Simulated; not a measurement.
```
! title: Work function of Au(110): what the settings cost and change
! method: plane-wave DFT, PBE, built-in PAW (and 8 further levels or steps)
! program: unnamed code
! settings of one run: metal Au, face 110, setting PBE, built-in PAW (420 eV)
! cost: 11 runs, 42 min in all on 4 threads of Arm Neoverse N1, shared host (the runs of this entry)
! notes: The program’s warnings: xc potential rough in thin density. The ladder’s slabs use the tabulated experimental lattice constant (two decimals; a low-temperature value for the alkali metals).
! work function, PBE, built-in PAW (420 eV): 4.944 eV
! work function, LDA, built-in PAW (420 eV): 5.354 eV
! work function, RPBE, built-in PAW (420 eV): 4.766 eV
! work function, r2SCAN, built-in PAW (500 eV): 4.951 eV
! work function, LDA, norm-conserving (1034 eV): 5.360 eV
! work function, PBE, all layers relaxed: 4.937 eV
! work function, PBE with spin-orbit coupling (420 eV): 4.969 eV
CELL_PARAMETERS angstrom
4.08000 0.00000 0.00000
0.00000 2.88500 0.00000
0.00000 0.00000 26.65499
ATOMIC_POSITIONS crystal
Au 0.00000 0.00000 0.33765
Au 0.50000 0.50000 0.39177
Au 0.00000 0.00000 0.44588
Au 0.50000 0.50000 0.50000
Au 0.00000 0.00000 0.55412
Au 0.50000 0.50000 0.60823
Au 0.00000 0.00000 0.66235
```

[Logs are printed without paths, hosts, clocks, repeated set-up lines and the standing remarks that a program may print on its own settings, such as how far it seeks lower states.]

[Hosts, paths, dates, database ids (printed as entryN), source tags and the programs' standing remarks are cut or masked in the printed files.]

[Maps of the electrostatic potential energy from the program leave out the sawtooth potential of an applied field or a dipole correction, so their vacuum need not be flat; planar profiles and work functions include it.]
